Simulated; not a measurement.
# Thickness series of a Ti/MgO/Ti junction, part 3 of 6

Aim: the conductance of Ti/MgO/Ti junctions as the barrier thickens. Both electrodes are Ti hcp(0001); the barrier is MgO rock salt(111) (Mg and O faces). In the first transport cell, after relaxation, the nearest pair of electrode and barrier is Ti–Mg at 3.12 Å, at a slant, at the lower face and Ti–O at 1.83 Å, along the normal, at the upper one. All share a net of side 2.93 Å, which strains the lower electrode by +0.0 % and the barrier by -2.5 %, against typed lattice constants near PBE's. The first steps treat the bulk electrodes alone.

PBE DFT, plane waves, PAW files (the session's first sound run).

So far. Step 3 (Relaxation): The largest force component on a free atom ends at 0.038 eV/Å. At one or more of this run's solves the program warned of density in the dipole ramp over its bound, where dipole, forces and levels can be off.

**4. The open system: T(E)**

This step: PBE DFT, plane waves, PAW files; ballistic transmission by layer matching between semi-infinite leads.

System of this step: Ti/MgO/Ti. The cell holds 28 atoms: 22 Ti, 3 Mg and 3 O. Cell: a = 2.930 Å, b = 2.930 Å, c = 71.149 Å, α = 90.0°, β = 90.0°, γ = 120.0°. Regions: left electrode, 11 atoms (11 Ti); barrier, 6 atoms (3 Mg and 3 O); right electrode, 11 atoms (11 Ti). Vacuum lies along c.

The relaxed core is set between ideal electrode layers (this cell holds 6 atomic planes between the electrodes; where that differs from the relaxed slab, whole periods were copied in or cut out without a new relaxation), which the solver continues as semi-infinite leads. A wide energy window on a coarse mesh (18×18) shows where the Fermi level lies against the barrier's bands; the projected density of states shows how far the metals' states reach in.

File input.yaml:

```yaml
crystal:
  lattice:
    - [2.93, 0.0, 0.0]
    - [-1.465, 2.5374544331, 0.0]
    - [0.0, 0.0, 71.1494119244]
  atoms:
    - { symbol: Ti, position: [0.0, 0.0, 0.0983845096] }
    - { symbol: Ti, position: [0.33333333, 0.66666667, 0.1311809655] }
    - { symbol: Ti, position: [0.0, 0.0, 0.1639774215] }
    - { symbol: Ti, position: [0.33333333, 0.66666667, 0.1967738775] }
    - { symbol: Ti, position: [0.0, 0.0, 0.2295703334] }
    - { symbol: Ti, position: [0.33333333, 0.66666667, 0.2623667894] }
    - { symbol: Ti, position: [0.0, 0.0, 0.2951632453] }
    - { symbol: Ti, position: [0.33333333, 0.66666667, 0.3279597013] }
    - { symbol: Ti, position: [0.0, 0.0, 0.3607561572] }
    - { symbol: Ti, position: [0.33333333, 0.66666667, 0.3935526132] }
    - { symbol: Ti, position: [0.0, 0.0, 0.425136921] }
    - { symbol: Mg, position: [0.33333333, 0.66666667, 0.4619403738] }
    - { symbol: O, position: [0.66666667, 0.33333333, 0.4792590067] }
    - { symbol: Mg, position: [0.0, 0.0, 0.4972685567] }
    - { symbol: O, position: [0.33333333, 0.66666667, 0.5140420729] }
    - { symbol: Mg, position: [0.66666667, 0.33333333, 0.5321358738] }
    - { symbol: O, position: [0.0, 0.0, 0.5477142387] }
    - { symbol: Ti, position: [0.0, 0.0, 0.5734761909] }
    - { symbol: Ti, position: [0.33333333, 0.66666667, 0.6064473868] }
    - { symbol: Ti, position: [0.0, 0.0, 0.6392438428] }
    - { symbol: Ti, position: [0.33333333, 0.66666667, 0.6720402987] }
    - { symbol: Ti, position: [0.0, 0.0, 0.7048367547] }
    - { symbol: Ti, position: [0.33333333, 0.66666667, 0.7376332106] }
    - { symbol: Ti, position: [0.0, 0.0, 0.7704296666] }
    - { symbol: Ti, position: [0.33333333, 0.66666667, 0.8032261225] }
    - { symbol: Ti, position: [0.0, 0.0, 0.8360225785] }
    - { symbol: Ti, position: [0.33333333, 0.66666667, 0.8688190345] }
    - { symbol: Ti, position: [0.0, 0.0, 0.9016154904] }
kpoints:
  mp_grid: { grid: [12, 12, 1] }
scf:
  occupations: { method: fermi_dirac, width: 0.1 }
  max_iter: 150
hamiltonian:
  xc: pbe
output:
  transmission:
    kmesh: [18, 18]
    e_range: [-2, 3]
    de: 0.1
    leads: [[4, 6], [22, 24]]
  dos: { projected: true, e_range: [-6, 5], de: 0.05 }
  write_potential: true
  write_density: true
  volumetric_format: npy
  elf: true
```

Command:

```bash
$ dft run input.yaml --threads 4 --pin off --max-ram 12288MiB --backend cpu --events-out ev --progress --plain --runs-dir out
```

Numbers of over 12 decimals in the logs are rounded to 6 here.

What it wrote:

```text
[...]
Crystal: 28 atoms, lattice volume = 528.977 Å³
Basis set: ecut = 420 eV, 10209 PW (Γ)
Bands: 188, of which v1, the nominal top of the filled ones, is band 156 counted from 1 (155 counted from 0)
Symmetry: 6 space group operations
[...]
k-points: 19 of 144 (time reversal used)
[...]
SCF iter   1: F=—  HF=-62472.679223 eV  |F-HF|=—  |Δ(HF+E_count)|=         —  Δρ=1.92e-2  dr2=2.37e2  ethr=1.77e-3  ⟨swp⟩=10.5  Hψ=16098  notcnv=0  defer=1
[...]
SCF iter  10: F=-62472.264953 eV  HF=-62472.264953 eV  |F-HF|=3.93e-8  |Δ(HF+E_count)|=   5.74e-8  Δρ=2.63e-6  dr2=8.49e-8  ethr=3.21e-11  ⟨swp⟩=3.2  Hψ=7557  notcnv=0
SCF 1 converged in 10 iterations: F = -62472.264953 eV  dr2 = 8.49e-8
[...]
transmission: 206 of 1998 steps passed
transmission: 406 of 1998 steps passed
[...]
transmission: 1998 of 1998 steps passed
WARN: The output density's exchange-correlation potential varies sharply where the density is thin. Do not read a vacuum level from v_tot or v_xc, or from such a field of the output density. On a cell that repeats whose density bears no net charge and no dipole along the vacuum's axis use v_es (v_loc + v_h of the components); under efield.dipole_correction with no amplitude use v_es + v_field, which holds any externa [...]
SCF converged after 10 iterations
Free energy (F): -62472.264953 eV
[...]
Internal energy: -62471.304308 eV  (E = F + TS)
E sigma→0 (E₀):  -62471.784630 eV
Entropy (-TS):   -0.960644 eV (-34.309 meV/atom)
Fermi energy:    10.157209 eV
[...]
--- Band table (eV; the first three rows and the last of 19) ---
  k-point 0: bands = [... 152 lower, 10.8149, 10.8184, 10.8184, 10.8210, 10.8233, 10.8233, 10.8257, 10.8257, ... 28 higher]
  k-point 1: bands = [... 152 lower, 10.6317, 10.6329, 10.6423, 10.6436, 10.6725, 10.6783, 10.6995, 10.7244, ... 28 higher]
  k-point 2: bands = [... 152 lower, 10.2331, 10.2600, 10.2934, 10.3635, 10.3736, 10.4513, 10.5296, 10.5362, ... 28 higher]
  k-point 18: bands = [... 152 lower, 9.4761, 9.7100, 9.8223, 9.9246, 9.9563, 9.9789, 9.9943, 10.0155, ... 28 higher]
--- Transmission ---
  basis      : 61 plane waves across, 54 finite elements along
  points     : 37, standing for a mesh of 18 x 18
  energies   : 51 from -2.000000 to 3.000000 eV about the Fermi level, 0.100000 eV apart; the leads are filled to 0.000000 eV, and channels, transmission and decay are at 0.000000 eV
  crystal 0  : Ti2, at the sites [4, 6], period 4.6669 Å, over 23.33 Å; its Hamiltonian steps by up to 53.0 meV: too much for a lead, lay more layers or, if its atoms are ordered, name the step of that order
    offset         : up to 0.0000 Å between an atom of the period and one for which it stands
    channels       : 5.925926e-1 a spin
    conductance    : none, the energies end too early or step too widely for 300 K: set another output.transmission.e_range or a lower de, or, where they end at an eighth of basis.ecutwfc, a higher one
    slowest decay  : 0.0284 /Å at (0.2222, 0.2222)
[...]
channels       : 5.925926e-1 a spin
[...]
slowest decay  : 0.0293 /Å at (0.2222, 0.2222)
  junction   : crystal 0 to crystal 1, 18.20 to 49.68 Å
    transmission   : 1.105794e-4 a spin
[...]
```

Wall time 3.1 min (4 threads of Arm Neoverse V2, shared host); peak memory 3.3 GiB.

The column dr2 measures how far the density is from self-consistency, as an energy; F and HF (Harris–Foulkes) agree once it is small.

This step gave:

```
free energy                                         : -62472.2650 eV
Fermi energy                                        : 10.16 eV
level to which the leads are filled                 : 0 eV from the Fermi level
transmission at the Fermi level (a spin, zone mean) : 1.11e-4
channels of the lower lead                          : 0.5926
channels of the upper lead                          : 0.5926
potential step in the lower lead                    : 53 meV
potential step in the upper lead                    : 13 meV
```

One spin. The transmission, zone mean by energy, zero at the Fermi level:

energy (eV), transmission, zone mean and a bar:
```
    -2.00    0.00054 ####
    -1.90    0.00031 ##
    -1.70    0.00021 #
    -1.60    0.00005 
    -1.50    0.00019 #
    -1.30    0.00030 ##
    -1.20    0.00029 ##
    -1.10    0.00023 #
    -0.90    0.00009 
    -0.80    0.00013 #
    -0.60    0.00028 ##
    -0.50    0.00021 #
    -0.40    0.00011 
    -0.20    0.00009 
    -0.10    0.00013 #
     0.00    0.00011 
     0.20    0.00017 #
     0.30    0.00031 ##
     0.40    0.00030 ##
     0.60    0.00237 #################
     0.70    0.00142 ##########
     0.80    0.00232 #################
     1.00    0.00104 #######
     1.10    0.00096 #######
     1.20    0.00403 ##############################
     1.40    0.00059 ####
     1.50    0.00022 #
     1.60    0.00015 #
     1.80    0.00006 
     1.90    0.00007 
     2.10    0.00008 
     2.20    0.00008 
     2.30    0.00008 
     2.50    0.00010 
     2.60    0.00016 #
     2.70    0.00027 ##
     2.90    0.00137 ##########
     3.00    0.00210 ###############
```

One spin. Open channels, zone mean against energy, zero at the Fermi level:

| energy (eV) | lower lead | upper lead |
| --- | --- | --- |
| -2.00 | 0.741 | 0.741 |
| -1.80 | 0.657 | 0.657 |
| -1.50 | 0.571 | 0.571 |
| -1.30 | 0.694 | 0.694 |
| -1.00 | 1.10 | 1.10 |
| -0.80 | 1.47 | 1.47 |
| -0.60 | 1.36 | 1.36 |
| -0.30 | 0.481 | 0.481 |
| -0.10 | 0.586 | 0.586 |
| 0.00 | 0.593 | 0.593 |
| 0.10 | 0.833 | 0.833 |
| 0.40 | 1.27 | 1.27 |
| 0.60 | 1.35 | 1.35 |
| 0.90 | 1.19 | 1.19 |
| 1.10 | 1.06 | 1.06 |
| 1.30 | 1.14 | 1.14 |
| 1.60 | 1.11 | 1.11 |
| 1.80 | 1.10 | 1.10 |
| 2.00 | 1.10 | 1.10 |
| 2.30 | 1.06 | 1.06 |
| 2.50 | 1.15 | 1.15 |
| 2.80 | 1.21 | 1.21 |
| 3.00 | 1.80 | 1.80 |

Transmission over k1 and k2. At 0.0000 eV from the Fermi level.

Values in units of 1e-3, 12 rows by 16 columns, each cell a mean:
```
0.0 0.0 0.0 0.0 0.0 0.0 0.0 0.0 0.0 0.0 0.0 0.1 0.0 0.0 0.1 0.0
0.0 0.0 0.0 0.0 0.0 0.0 0.0 0.0 0.0 0.0 0.0 0.0 0.0 0.0 0.0 0.1
0.0 0.0 0.0 0.0 0.0 0.0 0.1 0.0 0.0 0.0 0.0 0.0 0.0 0.0 0.0 0.0
0.0 0.0 0.0 0.0 0.0 0.1 0.2 0.1 0.1 0.0 0.0 0.0 0.0 0.0 0.0 0.1
0.0 0.0 0.0 0.0 0.2 0.1 1.2 1.6 1.4 0.6 0.2 0.0 0.0 0.0 0.0 0.0
0.0 0.0 0.0 0.0 0.0 0.1 1.2 1.5 0.8 1.4 0.7 0.1 0.0 0.0 0.0 0.0
0.0 0.0 0.0 0.0 0.0 0.0 0.2 1.1 1.5 1.6 1.1 0.1 0.1 0.0 0.0 0.0
0.0 0.0 0.0 0.0 0.0 0.0 0.1 0.0 0.6 0.6 0.4 0.2 0.1 0.0 0.0 0.0
0.0 0.0 0.0 0.0 0.0 0.0 0.0 0.0 0.0 0.1 0.2 0.0 0.0 0.0 0.0 0.0
0.0 0.0 0.0 0.0 0.0 0.0 0.0 0.0 0.0 0.0 0.0 0.0 0.0 0.0 0.0 0.0
0.0 0.0 0.0 0.0 0.0 0.1 0.0 0.0 0.0 0.0 0.0 0.0 0.0 0.0 0.0 0.0
0.0 0.0 0.0 0.0 0.0 0.0 0.0 0.0 0.0 0.0 0.0 0.0 0.0 0.0 0.0 0.0
```
Columns: k1 (b1) from -0.5 to 0.444; rows upwards: k2 (b2) from -0.5 to 0.444.

Open channels of the lower lead over k1 and k2. At 0.0000 eV from the Fermi level.

Values, 12 rows by 16 columns, each cell a mean:
```
0.00 0.00 0.00 0.00 0.00 0.00 0.00 0.00 0.00 0.00 0.67 2.00 2.00 2.00 2.00 0.81
0.00 0.00 0.00 0.00 0.00 0.00 0.00 0.00 0.00 0.00 0.22 1.26 2.00 2.00 2.00 2.00
1.78 0.00 0.00 0.00 0.00 0.00 0.52 0.07 0.00 0.00 0.00 0.59 1.70 2.00 2.00 2.00
0.59 0.00 0.00 0.00 0.00 0.44 1.19 0.74 0.59 0.00 0.00 0.00 0.37 0.67 1.70 2.00
0.00 0.00 0.00 0.00 0.74 1.11 1.78 2.00 1.93 1.41 1.11 0.00 0.00 0.00 0.00 0.00
0.00 0.00 0.00 0.00 0.00 0.67 1.78 2.00 2.00 1.93 1.33 0.37 0.00 0.00 0.00 0.00
0.00 0.00 0.00 0.00 0.00 0.00 1.04 1.63 2.00 2.00 1.67 0.85 0.30 0.00 0.00 0.00
0.15 1.33 0.89 0.00 0.00 0.00 0.52 0.37 1.33 1.33 1.22 0.85 0.30 0.00 0.00 0.00
2.00 2.00 2.00 2.00 1.26 0.22 0.00 0.00 0.00 0.30 0.89 0.00 0.00 0.00 0.00 0.00
0.81 2.00 2.00 2.00 2.00 0.67 0.00 0.00 0.00 0.00 0.00 0.00 0.00 0.00 0.00 0.00
0.15 1.48 2.00 2.00 2.00 2.00 0.44 0.00 0.00 0.00 0.00 0.00 0.00 0.00 0.00 0.00
0.00 0.15 0.67 1.26 2.00 1.11 0.15 0.00 0.00 0.00 0.00 0.59 1.33 0.44 0.00 0.00
```
Columns: k1 (b1) from -0.5 to 0.444; rows upwards: k2 (b2) from -0.5 to 0.444.

Projected DOS an atom over height of the atomic layer and energy from the Fermi level. Layers: Ti Ti Ti Ti Ti Ti Ti Ti Ti Ti Ti Mg O Mg O Mg O Ti Ti Ti Ti Ti Ti Ti Ti Ti Ti Ti; projections on atoms miss part of the total, and the computed bands can run out at the top of the range; a column is the mean of 2 neighbouring layers, the last of those left over.

Values in states/eV, 22 rows by 14 columns, each cell a mean:
```
1.80 0.90 0.81 0.79 0.79 0.34 0.00 0.00 0.42 0.87 0.80 0.83 0.92 1.82
1.31 0.78 0.77 0.81 0.99 0.83 0.02 0.00 0.33 0.87 0.77 0.76 0.78 1.32
1.47 1.77 1.77 1.72 1.61 0.92 0.02 0.00 0.55 1.84 1.82 1.80 1.78 1.49
1.86 1.68 1.62 1.65 1.30 0.61 0.01 0.00 0.58 1.59 1.60 1.60 1.68 1.81
1.28 1.09 1.17 1.16 1.20 0.66 0.01 0.00 0.56 0.99 1.14 1.18 1.07 1.29
0.81 1.02 1.03 1.07 1.47 1.11 0.06 0.01 0.35 0.93 1.01 1.02 1.00 0.81
1.25 1.48 1.43 1.41 1.22 0.69 0.06 0.01 0.52 1.50 1.50 1.46 1.51 1.27
1.18 1.16 1.20 1.20 1.18 0.64 0.05 0.01 0.58 1.27 1.19 1.19 1.16 1.17
0.88 0.95 0.95 0.95 1.02 0.53 0.04 0.01 0.44 1.03 0.93 0.95 0.94 0.88
0.68 0.93 0.89 0.90 0.93 0.36 0.04 0.01 0.30 0.88 0.92 0.89 0.94 0.68
0.45 0.55 0.57 0.56 0.57 0.25 0.05 0.07 0.24 0.52 0.56 0.57 0.54 0.44
0.30 0.35 0.35 0.35 0.35 0.19 0.07 0.36 0.31 0.37 0.39 0.39 0.39 0.35
0.27 0.30 0.29 0.30 0.29 0.17 0.14 0.51 0.50 0.27 0.27 0.26 0.27 0.24
0.24 0.27 0.26 0.25 0.26 0.15 0.66 0.76 0.87 0.25 0.23 0.25 0.25 0.23
0.16 0.19 0.20 0.21 0.19 0.08 0.68 1.22 1.08 0.19 0.23 0.21 0.22 0.17
0.17 0.17 0.18 0.18 0.17 0.12 1.03 1.75 1.12 0.17 0.16 0.17 0.16 0.15
0.14 0.15 0.14 0.15 0.15 0.08 0.85 0.96 0.74 0.16 0.15 0.14 0.15 0.14
0.11 0.13 0.13 0.14 0.14 0.09 0.67 0.70 0.74 0.14 0.14 0.14 0.13 0.11
0.09 0.09 0.10 0.10 0.10 0.11 0.92 0.63 1.04 0.11 0.10 0.10 0.09 0.09
0.06 0.09 0.09 0.08 0.09 0.06 0.41 0.10 0.61 0.09 0.08 0.09 0.09 0.06
0.04 0.08 0.08 0.08 0.08 0.09 0.74 0.24 0.94 0.08 0.09 0.08 0.08 0.04
0.01 0.05 0.05 0.05 0.04 0.05 0.43 0.19 0.47 0.03 0.05 0.05 0.04 0.01
```
Columns: height of the atomic layer (Å) from 8.17 to 63.0 (not evenly spaced); rows upwards: energy from the Fermi level (eV) from -6 to 0.1.

Electrostatic potential energy in the ca plane at fractional y = 1.000, with atoms of Ti and Mg and O within 0.2 Å of it. With pseudopotentials it is smooth inside the atoms' cores, unlike the true potential.

Ten even steps from '0' (-29 eV) to '9' (12 eV), each cell a mean:
```
99999998300179999940036200159999999610016999
99889998743689999986688522479998999842258999
98878999988899988889999877899876789987789987
98778899999999987789999999999865689999999986
98778999998999987789999988999865689998899986
99888999866799998888898644689988899864468998
99999998510379999962167300269999999720037999
99999997200069999930026100058999999510015999
```
Columns run along c (16.0 Å, from fractional 0.45 to 0.67 of the cell; values clipped at the 3rd and 97th percentile), rows up along a (2.9 Å). Atoms in or near the plane, at fractional coordinates: Mg at (0.50, 0.00), O at (0.55, 0.00), Ti at (0.57, 0.00), Ti at (0.64, 0.00).

ELF in the ca plane at fractional y = 1.000, with atoms of Ti and Mg and O within 0.2 Å of it. It is the smooth field of the valence electrons, not physical close to the nuclei.

Ten even steps from '0' (0.03) to '9' (0.80), each cell a mean:
```
77624636525767852654731464100001434000016987
23421565224322341266412552012320121133103899
11232121232111123222125630015773002676200256
31145323442132125432257610016986114898200000
21243212342122124321236620016885103787200023
11321243123111232134213641014541000354101588
45523766314545651566621553101101342011005999
88625504625888962731741464200002424100017964
```
Columns run along c (16.0 Å, from fractional 0.33 to 0.56 of the cell), rows up along a (2.9 Å). Atoms in or near the plane, at fractional coordinates: Ti at (0.36, 0.00), Ti at (0.43, 0.00), Mg at (0.50, 0.00), O at (0.55, 0.00).

Valence density in the ca plane at fractional y = 1.000, with atoms of Ti and Mg and O within 0.2 Å of it. It is the smooth field of the valence electrons, not physical close to the nuclei.

Ten steps, logarithmic in the rise over the least value, from '0' (0 e/Å³) to '9' (24 e/Å³), each cell a mean:
```
00000000488510000146653577620011101257752101
00000000134100000124421355310011100135531001
00000111100011100011110011100011110011110011
00001222100122210000000000000122210000000012
00001121100112110000000011100112110001100011
00000111011111100012211133210011100123321001
00000000267400000135542466510011100146641001
00000000599610000257753677631011101267762101
```
Columns run along c (16.0 Å, from fractional 0.45 to 0.67 of the cell), rows up along a (2.9 Å). Atoms in or near the plane, at fractional coordinates: Mg at (0.50, 0.00), O at (0.55, 0.00), Ti at (0.57, 0.00), Ti at (0.64, 0.00).

At the Fermi level the transmission is 1.1e-4, as a zone mean for one spin on this coarse mesh. At the Fermi level the layers of this cell's barrier hold from 0.0011 to 0.041 states an eV and atom. In the worse lead the potential repeats within 53 meV, which the program flags as too much for a lead, so G carries that doubt.

(Continued in part 4 of 6.)

[Logs are printed without paths, hosts, clocks, repeated set-up lines and the standing remarks that a program may print on its own settings, such as how far it seeks lower states.]

[Hosts, paths, dates, database ids (printed as entryN), source tags and the programs' standing remarks are cut or masked in the printed files.]
